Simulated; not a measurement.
## CN on Mg(0001), fcc start, 2x2 cell: photoemission fingerprints

Aim: how the adsorbate changes the work function, the valence spectrum and the core levels in CN on Mg(0001), fcc start, 2x2 cell.

Main program and level: unnamed code; DFT, PBE, plane-wave PAW, default files, scalar-relativistic.

Report form: the programs' logs are mostly left out.

**1. Starting point**

The cell holds 4 atoms: 4 Mg. Cell: a = 3.190 Å, b = 3.190 Å, c = 22.785 Å, α = 90.0°, β = 90.0°, γ = 60.0°. It derives from Mg. Vacuum lies along c.

**2. The clean face**

The clean face is the reference for what the added atoms change.

The input, input.yaml:

```yaml
crystal:
  lattice:
    - [3.19, 0.0, 0.0]
    - [1.595, 2.7626210381, 0.0]
    - [0.0, 0.0, 22.785]
  atoms:
    - { symbol: Mg, position: [0.0, 0.0, 0.670836076] }
    - { symbol: Mg, position: [0.666666667, 0.666666667, 0.556945359] }
    - { symbol: Mg, position: [0.0, 0.0, 0.443054641] }
    - { symbol: Mg, position: [0.666666667, 0.666666667, 0.329163924] }
kpoints:
  mp_grid: { grid: [18, 18, 1] }
scf:
  occupations: { method: fermi_dirac, width: 0.05 }
  n_extra_bands: 12
hamiltonian:
  xc: pbe
  pseudopotentials: { kind: paw }
output:
  forces: true
  write_potential: true
  volumetric_format: []
  dos:
    projected: true
    de: 0.05
    e_range: [-30, 12]
    method: { smearing: { sigma: 0.1, scheme: gaussian } }
efield:
  axis: 3
  dipole_correction: true
relax:
  f_tol: 0.03
  max_steps: 50
  constraints: [{ sites: [2, 3] }]
```

Launch:

```bash
> dft run input.yaml --threads 8 --pin off --max-ram 20480MiB --backend cpu --events-out ev --progress --plain --runs-dir out
```

Elapsed: 4.8 s, on 8 threads of Arm Neoverse V1, shared host; peak memory 0.66 GiB.

Relaxation path:

| step | energy less that of the first step (eV) | largest force component (eV/Å) |
| --- | --- | --- |
| 1 | 0.0000 | 0.0497 |
| 2 | -0.0009 | 0.0137 |

The run keeps the 6 symmetry operations that it works with, so distortions that break them were not tested.

The atoms that moved most (Å):

```csv
atom,dx,dy,dz,length
Mg1,0.000,0.000,0.030,0.030
```

Final coordinates:

```xyz
4
Lattice="3.1900 0.0000 0.0000 1.5950 2.7626 0.0000 0.0000 0.0000 22.7850" Properties=species:S:1:pos:R:3
Mg    0.0000    0.0000   15.3150
Mg    3.1900    1.8417   12.6932
Mg    0.0000    0.0000   10.0950
Mg    3.1900    1.8417    7.5000
```

This step gave:

| Property | Result |
| --- | --- |
| free energy | -7694.6103 eV |
| energy at zero smearing | -7694.6021 eV |
| smearing term TS | 0.01646 eV |
| Fermi energy | 0.5929 eV |
| symmetry operations | 6 |
| zero of energy | Fermi level |
| share of occupied states in no projected shell | 0.2668 of the occupied states in the window |
| DOS at the Fermi level | 2.031 states/eV/cell |
| work function, upper face | 3.757 eV |
| work function, lower face | 3.760 eV |

The DOS has structure finer than the step of the table below, so its rows give means over 0.5 eV, whole bins alone (the curve runs from -8.32 to 6.17 eV). Peaks (eV: height): total 2.27: 3.33, 2.67: 3.45, 3.38: 3.25, 4.17: 5.11, 4.47: 4.22, 4.78: 3.36, 5.38: 4.76; Mg 3s -4.33: 1.24, -3.62: 1.46, -2.83: 1.64, -2.02: 1.58, -1.62: 1.38, -1.23: 1.35, 0.88: 0.983; Mg 3p* 2.67: 3.15, 3.38: 2.97, 4.17: 4.78, 4.47: 4.08, 4.78: 3.26, 5.38: 4.57, 5.97: 4.23.

* holds the states left over by the projection beside any projected weight of its own. DOS against E, zero at the Fermi level; means over each step; values in states/eV/cell:

```
E (eV)    total    Mg 3s   Mg 3p*
  -7.5        0        0        0
  -7.0  0.00147  0.00146   5.5e-6
  -6.5    0.253    0.252  0.00102
  -6.0    0.439    0.436  0.00288
  -5.5    0.739    0.730  0.00912
  -5.0    0.735    0.723   0.0129
  -4.5    0.942    0.912   0.0296
  -4.0     1.06     1.01   0.0487
  -3.5     1.23     1.15   0.0828
  -3.0     1.26     1.12    0.133
  -2.5     1.33     1.15    0.173
  -2.0     1.63     1.30    0.332
  -1.5     1.50     1.05    0.446
  -1.0     1.93    0.987    0.941
  -0.5     1.94    0.613     1.33
   0.0     1.90    0.536     1.36
   0.5     1.56    0.465     1.10
   1.0     2.16    0.725     1.44
   1.5     2.29    0.406     1.89
   2.0     2.36    0.378     1.98
   2.5     2.73    0.342     2.39
   3.0     2.14    0.204     1.94
   3.5     2.88    0.245     2.64
   4.0     3.36    0.218     3.14
   4.5     3.54    0.134     3.41
   5.0     2.81   0.0767     2.73
   5.5     3.78    0.159     3.62
```

This run's widths, added to any smearing of the DOS itself: Gaussian 0.2 eV, Lorentzian 0.05 eV plus 0.08 an eV of depth. Table of intensity by binding energy, zero at the Fermi level; values in % of the maximum within 13 eV:

```csv
binding energy (eV),21.2 eV,100 eV,1486.7 eV,2150 eV,5414.7 eV
-1.0,1.70,1.74,1.52,1.51,1.49
-0.5,3.03,3.18,2.54,2.51,2.45
0.0,44.7,50.1,30.1,29.1,27.5
0.5,81.5,90.6,56.6,54.8,52.1
1.0,92.7,97.5,77.7,76.6,75.0
1.5,85.8,87.0,81.0,80.7,80.1
2.0,96.1,95.1,95.4,95.3,95.2
2.5,81.8,80.1,83.6,83.7,83.9
3.0,77.5,75.7,80.2,80.3,80.6
3.5,74.5,72.3,78.1,78.3,78.7
4.0,68.3,66.1,72.2,72.4,72.8
4.5,59.2,56.7,63.0,63.3,63.7
5.0,48.6,46.0,52.1,52.4,52.8
5.5,42.2,39.7,45.4,45.7,46.0
6.0,28.1,26.1,30.5,30.7,30.9
6.5,16.4,15.1,17.8,17.9,18.1
7.0,5.79,5.38,6.25,6.29,6.34
7.5,2.80,2.63,3.00,3.02,3.04
8.0,1.77,1.67,1.89,1.90,1.91
```

Maxima picked by a test of local sharpness, so broad peaks and shoulders can be missing; peaks within 0.45 eV of a curve's cut are left out. Valence peaks, by row:

```
photon energy (eV)  binding energy (eV)  height (% of the maximum within 13 eV)  main shell  its share (%)
              21.2                 4.15                                   69.14       Mg 3s          97.96
              21.2                  3.6                                   75.54       Mg 3s          96.98
              21.2                  2.8                                   88.72       Mg 3s          94.66
              21.2                  2.1                                     100       Mg 3s          90.94
              21.2                  1.6                                   88.09       Mg 3s          86.43
              21.2                 1.15                                   96.96       Mg 3s          77.55
              21.2                  0.6                                   85.64       Mg 3s          57.38
              21.2                 0.25                                    81.8      Mg 3p*          52.79
               100                  4.1                                   66.73       Mg 3s          97.13
               100                  3.6                                   73.14       Mg 3s          95.91
               100                  2.8                                   86.62       Mg 3s          92.83
               100                  2.1                                   98.73       Mg 3s          87.97
               100                  1.6                                   88.83       Mg 3s          82.37
               100                 1.15                                     100       Mg 3s          71.49
               100                  0.6                                   94.61      Mg 3p*          50.54
               100                 0.25                                   93.17      Mg 3p*          60.72
              1487                 4.15                                   73.19       Mg 3s           99.6
              1487                  3.6                                   79.34       Mg 3s           99.4
              1487                  2.8                                    91.4       Mg 3s          98.91
              1487                 2.15                                     100       Mg 3s          98.18
              1487                  1.6                                   84.37       Mg 3s          97.03
              1487                  1.2                                   85.83       Mg 3s          94.98
              2150                 4.15                                   73.47       Mg 3s          99.71
              2150                  3.6                                    79.6       Mg 3s          99.56
              2150                  2.8                                   91.58       Mg 3s          99.21
              2150                 2.15                                     100       Mg 3s          98.68
              2150                  1.6                                   84.08       Mg 3s          97.84
              2150                  1.2                                   85.08       Mg 3s          96.32
              5415                 4.15                                   73.89       Mg 3s          99.87
              5415                  3.6                                   79.99       Mg 3s          99.81
              5415                  2.8                                   91.85       Mg 3s          99.65
              5415                 2.15                                     100       Mg 3s          99.42
              5415                  1.6                                   83.66       Mg 3s          99.04
              5415                  1.2                                   83.96       Mg 3s          98.35
```

The planar mean, electrostatic potential oscillates, so the rows of the table below give means over windows of 1 Å about each position, cut where the curve ends. Its maxima inside the range that stand out by 2 % of the span (Å: eV): 8.8: 0.937, 11.4: 0.989, 14.0: 1.01. Its minima: 7.5: -11.8, 10.1: -11.8, 12.7: -11.8, 15.4: -11.8.

From the Fermi level. Planar mean, electrostatic potential against z; means over each step:

z (Å), planar mean, electrostatic potential (eV) and a bar from the least value:
```
        0        3.8 ##############################
        1        3.8 ##############################
        2        3.8 ##############################
        3        3.8 ##############################
        4        3.7 ##############################
        5        3.6 ##############################
        6        2.2 ##########################
        7       -5.6 ########
        8       -5.5 ########
        9       -0.2 #####################
       10       -9.0 
       11       -1.2 ##################
       12       -3.3 #############
       13       -7.6 ###
       14        0.3 ######################
       15       -7.6 ###
       16       -3.4 #############
       17        2.7 ############################
       18        3.6 ##############################
       19        3.7 ##############################
       20        3.8 ##############################
       21        3.8 ##############################
       22        3.8 ##############################
```

Recipe: projected DOS times atomic cross section and asymmetry factor (unpolarised light, 45° from the beam), occupied states only, Fermi edge at 300 K, a Lorentzian width of 0.05 eV growing by 0.08 eV per eV of binding energy, and a resolution of 0.2 eV. Each atom is damped by exp[−depth/(λ cos θ)], θ = 0° from the normal, λ from the universal curve. Curves are cut 10 eV under the photon energy, above any shell that the free atom's threshold puts out of reach, or at the lower edge of the window: 8.3 eV at 21.2 eV, 8.3 eV at 100 eV, 8.3 eV at 1486.7 eV, 8.3 eV at 2150 eV and 8.3 eV at 5414.7 eV. Matrix elements of the solid and inelastic losses aren't modelled, nor non-dipole terms, which matter above 3 keV.

How the area divides among the shells (%):

| shell | 21.2 eV | 100 eV | 1486.7 eV | 2150 eV | 5414.7 eV |
| --- | --- | --- | --- | --- | --- |
| Mg 3s | 86.5 | 82.3 | 97.1 | 97.8 | 99.0 |
| Mg 3p* | 13.5 | 17.7 | 2.9 | 2.2 | 1.0 |

At the Fermi level the DOS is 2.03 states/eV a cell.

**3. Relaxing the atoms**

System of this step: Mg16CN. The cell holds 18 atoms: 1 N, 1 C and 16 Mg. Cell: a = 6.380 Å, b = 6.380 Å, c = 25.115 Å, α = 90.0°, β = 90.0°, γ = 60.0°. It derives from Mg. How the cell was made: adsorbate; added: CN; site: fcc; coverage 0.25 monolayer; cell: 2x2; on one face. Regions: ad, 2 atoms (1 N and 1 C); L1, 4 atoms (4 Mg); L2, 4 atoms (4 Mg); L3, 4 atoms (4 Mg); rest, 4 atoms (4 Mg). Vacuum lies along c.

Levels and vacuum steps follow bond lengths, so the atoms are relaxed first. 8 atoms are held to stand for the bulk. A dipole correction cancels the field between unlike faces.

The input, input.yaml:

```yaml
crystal:
  lattice:
    - [6.38, 0.0, 0.0]
    - [3.19, 5.5252420761, 0.0]
    - [0.0, 0.0, 25.115]
  atoms:
    - { symbol: "N", position: [0.169111246, 0.166666667, 0.701373681] }
    - { symbol: C, position: [0.166674554, 0.166666667, 0.654389807] }
    - { symbol: Mg, position: [0.0, 0.0, 0.608600438] }
    - { symbol: Mg, position: [0.5, 0.0, 0.608600438] }
    - { symbol: Mg, position: [0.0, 0.5, 0.608600438] }
    - { symbol: Mg, position: [0.5, 0.5, 0.608600438] }
    - { symbol: Mg, position: [0.833333333, 0.333333333, 0.505275732] }
    - { symbol: Mg, position: [0.333333333, 0.333333333, 0.505275732] }
    - { symbol: Mg, position: [0.833333333, 0.833333333, 0.505275732] }
    - { symbol: Mg, position: [0.333333333, 0.833333333, 0.505275732] }
    - { symbol: Mg, position: [0.0, 0.0, 0.401951025] }
    - { symbol: Mg, position: [0.5, 0.0, 0.401951025] }
    - { symbol: Mg, position: [0.0, 0.5, 0.401951025] }
    - { symbol: Mg, position: [0.5, 0.5, 0.401951025] }
    - { symbol: Mg, position: [0.833333333, 0.333333333, 0.298626319] }
    - { symbol: Mg, position: [0.333333333, 0.333333333, 0.298626319] }
    - { symbol: Mg, position: [0.833333333, 0.833333333, 0.298626319] }
    - { symbol: Mg, position: [0.333333333, 0.833333333, 0.298626319] }
kpoints:
  mp_grid: { grid: [6, 6, 1] }
scf:
  occupations: { method: fermi_dirac, width: 0.05 }
  n_extra_bands: 14
hamiltonian:
  xc: pbe
  pseudopotentials: { kind: paw }
output:
  forces: true
  write_potential: true
  volumetric_format: []
efield:
  axis: 3
  dipole_correction: true
relax:
  f_tol: 0.03
  max_steps: 45
  constraints: [{ sites: [10, 11, 12, 13, 14, 15, 16, 17] }]
```

Wall time 2.4 min (8 threads); peak memory 3.6 GiB.

This run has no spin polarisation although its electron count is odd.

Relaxation path:

| step | energy less that of the first step (eV) | largest force component (eV/Å) |
| --- | --- | --- |
| 1 | 0.0000 | 0.8948 |
| 2 | -0.2003 | 1.0079 |
| 3 | -0.2310 | 3.2102 |
| 4 | -0.2777 | 0.2690 |
| 5 | -0.2775 | 0.0761 |
| 6 | -0.2797 | 0.0276 |
| 7 | -0.2796 | 0.1959 |
| 8 | -0.2797 | 0.0274 |

Relaxation steps 5, 7 were tried and not accepted.

The atoms that moved most (Å):

```
atom      dx      dy      dz  length
  N1   0.015   0.001   0.391   0.391
  C2  -0.003   0.000   0.391   0.391
 Mg4   0.021  -0.012   0.082   0.085
 Mg5   0.001   0.021   0.081   0.084
 Mg3  -0.015  -0.009   0.080   0.082
 Mg6   0.001   0.000  -0.067   0.067
 Mg8  -0.014  -0.008   0.027   0.032
Mg10   0.001   0.016   0.027   0.031
```

Final coordinates:

```cif
data_structure
_symmetry_space_group_name_H-M 'P 1'
_symmetry_Int_Tables_number 1
_cell_length_a 6.3800
_cell_length_b 6.3800
_cell_length_c 25.1150
_cell_angle_alpha 90.000
_cell_angle_beta 90.000
_cell_angle_gamma 60.000
_cell_volume 885.33
loop_
_atom_site_label
_atom_site_type_symbol
_atom_site_fract_x
_atom_site_fract_y
_atom_site_fract_z
_atom_site_occupancy
N1 N 0.17142 0.16688 0.71693 1
C2 C 0.16620 0.16662 0.66994 1
Mg3 Mg 0.99845 0.99836 0.61179 1
Mg4 Mg 0.50432 0.99788 0.61186 1
Mg5 Mg 0.99820 0.50376 0.61183 1
Mg6 Mg 0.50013 0.50000 0.60592 1
Mg7 Mg 0.83628 0.33192 0.50632 1
Mg8 Mg 0.33193 0.33182 0.50636 1
Mg9 Mg 0.83348 0.83334 0.50436 1
Mg10 Mg 0.33199 0.83626 0.50634 1
Mg11 Mg 0.00000 0.00000 0.40195 1
Mg12 Mg 0.50000 0.00000 0.40195 1
Mg13 Mg 0.00000 0.50000 0.40195 1
Mg14 Mg 0.50000 0.50000 0.40195 1
Mg15 Mg 0.83333 0.33333 0.29863 1
Mg16 Mg 0.33333 0.33333 0.29863 1
Mg17 Mg 0.83333 0.83333 0.29863 1
Mg18 Mg 0.33333 0.83333 0.29863 1
```

Numbers from this step:

```
free energy               : -31412.5238 eV
energy at zero smearing   : -31412.4913 eV
smearing term TS          : 0.06491 eV
Fermi energy              : -0.03526 eV
symmetry operations       : 1
work function, upper face : 5.300 eV
work function, lower face : 3.764 eV
```

The relaxation ends 16 meV an atom lower, with a largest force component of 0.027 eV/Å on the free atoms. Between step 2 and this run (18 atoms) the value for the work function, upper face moves from 3.76 eV to 5.30 eV (+41 %).

**4. Bands by layer**

This is the main run. States are solved along the surface zone's path and weighed by where they lie along the normal, since photoemission sees the top layers. The cell holds 4 small cells, so the bands are unfolded.

The input, input.yaml:

```yaml
crystal:
  lattice:
    - [6.38, 0.0, 0.0]
    - [3.19, 5.5252420761, 0.0]
    - [0.0, 0.0, 25.115]
  atoms:
    - { symbol: "N", position: [0.1714199128, 0.1668764651, 0.7169318431] }
    - { symbol: C, position: [0.1661952071, 0.1666235439, 0.6699431539] }
    - { symbol: Mg, position: [-0.0015518584, -0.0016373868, 0.6117910259] }
    - { symbol: Mg, position: [0.5043183904, -0.002122832, 0.6118628633] }
    - { symbol: Mg, position: [-0.0018016917, 0.5037616542, 0.6118283297] }
    - { symbol: Mg, position: [0.5001280286, 0.4999994002, 0.6059219087] }
    - { symbol: Mg, position: [0.8362814434, 0.3319195128, 0.5063181549] }
    - { symbol: Mg, position: [0.3319320823, 0.3318155213, 0.5063642539] }
    - { symbol: Mg, position: [0.8334767921, 0.833335951, 0.5043605918] }
    - { symbol: Mg, position: [0.3319866038, 0.836263864, 0.5063404882] }
    - { symbol: Mg, position: [0.0, 0.0, 0.401951025] }
    - { symbol: Mg, position: [0.5, 0.0, 0.401951025] }
    - { symbol: Mg, position: [0.0, 0.5, 0.401951025] }
    - { symbol: Mg, position: [0.5, 0.5, 0.401951025] }
    - { symbol: Mg, position: [0.833333333, 0.333333333, 0.298626319] }
    - { symbol: Mg, position: [0.333333333, 0.333333333, 0.298626319] }
    - { symbol: Mg, position: [0.833333333, 0.833333333, 0.298626319] }
    - { symbol: Mg, position: [0.333333333, 0.833333333, 0.298626319] }
kpoints:
  mp_grid: { grid: [6, 6, 1] }
scf:
  occupations: { method: fermi_dirac, width: 0.05 }
  n_extra_bands: 26
hamiltonian:
  xc: pbe
  pseudopotentials: { kind: paw }
output:
  forces: true
  write_potential: true
  volumetric_format: []
  efg: { contact_densities: true }
  dos:
    projected:
      site_lists:
        adsorbate: [0, 1]
        layer_1: [2, 3, 4, 5]
        layer_2: [6, 7, 8, 9]
        layer_3: [10, 11, 12, 13]
        other_layers: [14, 15, 16, 17]
    de: 0.05
    e_range: [-30, 12]
    method: { smearing: { sigma: 0.15, scheme: gaussian } }
  eigenstates:
    kpoints:
      - [0.33333333, -0.33333333, 0.0]
      - [0.25, -0.375, 0.0]
      - [0.16666667, -0.41666667, 0.0]
      - [0.08333333, -0.45833333, 0.0]
      - [0.0, 0.5, 0.0]
      - [-0.08333333, 0.45833333, 0.0]
      # [... 29 more points ...]
      - [0.25, 0.5, 0.0]
      - [0.29166667, -0.41666667, 0.0]
    e_range: [-8.0, 4.0]
    unfold:
      supercell_matrix: [[2, 0, 0], [0, 2, 0], [0, 0, 1]]
      layers:
        axis: 3
        edges: [0.139359, 0.428047, 0.428147, 0.570765, 0.570865, 0.876198]
efield:
  axis: 3
  dipole_correction: true
```

The job ended after 2.1 min (8 threads; peak memory 5.4 GiB; 16 min of CPU time).

Numbers from this step:

- Fermi energy: -0.04726 eV
- share of occupied states in no projected shell: 0.1995 of the occupied states in the window
- DOS at the Fermi level: 8.220 states/eV/cell
- work function, upper face: 5.301 eV

A(k,E), total over k along the path and E. Zero: Fermi level.

Values in eV⁻¹, 12 rows by 16 columns, each cell a mean:
```
2.1 2.1 2.5 1.1 0.4 0.5 1.0 0.9 0.3 0.7 1.2 1.0 1.1 0.8 1.7 2.2
2.0 2.8 1.4 0.4 0.8 0.8 0.5 0.6 0.9 0.6 1.0 1.4 1.4 1.6 1.5 1.8
1.9 2.1 0.6 0.6 0.1 0.4 0.7 0.5 0.2 0.3 0.9 1.6 0.9 1.2 1.9 1.9
3.9 0.9 0.7 0.4 0.8 0.4 0.2 0.3 0.4 0.6 0.4 1.1 1.6 1.1 1.0 3.6
1.0 0.8 0.4 0.8 0.3 0.6 0.8 0.7 0.5 0.5 0.6 1.1 2.0 2.0 2.8 1.5
0.2 1.0 0.8 0.4 0.8 0.5 0.2 0.3 0.7 0.6 0.5 0.8 1.8 2.0 0.8 0.1
0.1 0.8 0.8 0.7 0.3 0.4 0.8 0.7 0.3 0.5 0.7 1.2 0.4 0.1 0.1 0.1
0.1 0.2 1.2 0.7 0.7 0.7 0.7 0.7 0.8 0.8 1.1 0.7 0.2 0.2 0.1 0.1
0.5 0.6 0.9 1.5 1.2 1.1 1.1 1.1 1.1 1.3 1.5 0.7 0.7 0.7 0.6 0.5
0.2 0.2 0.2 0.7 1.4 0.9 1.0 1.0 1.1 1.2 0.3 0.1 0.1 0.1 0.2 0.2
0.0 0.0 0.0 0.0 0.4 1.0 1.0 1.0 0.9 0.1 0.0 0.0 0.0 0.0 0.0 0.0
0.2 0.2 0.2 0.3 0.3 0.4 0.5 0.5 0.4 0.3 0.2 0.2 0.2 0.2 0.2 0.2
```
Columns: k along the path (Å⁻¹) from 0 to 3.11; rows upwards: E (eV) from -7.7 to 3.18.

A(k,E), top over k along the path and E. Zero: Fermi level.

Ten even steps from '0' (0.01 eV⁻¹) to '9' (1.14 eV⁻¹), each cell a mean:
```
634555522123432111332223113656
265663242001001113442341212552
956742223211110132123226565359
234211000233333310014331111112
134212000011111000022441013772
963200221000000001200215674228
342021011000000012001222211154
311101001211111210011131116644
022201200012221000110136762210
002120021000000012101221223100
000212001210001110002111110000
001011100012322100120111000000
000221221000000001202100000000
000011112110000121021000000000
112222211122222111221122210111
333333443445554434433333333333
666666768665555677787877788666
000000011222222211100000000000
000000000000000000000000000000
000000000000000000000000000000
000000000000000000000000000000
332333444456556544432222222223
```
Columns: k along the path (Å⁻¹) from 0 to 3.11; rows upwards: E (eV) from -7.7 to 3.18.

(Continued in part 2 of 3.)

[Logs are printed without paths, hosts, clocks, repeated set-up lines and the standing remarks that a program may print on its own settings, such as how far it seeks lower states.]

[Hosts, paths, dates, database ids (printed as entryN), source tags and the programs' standing remarks are cut or masked in the printed files.]

[Maps of the electrostatic potential energy from the program leave out the sawtooth potential of an applied field or a dipole correction, so their vacuum need not be flat; work functions include it.]
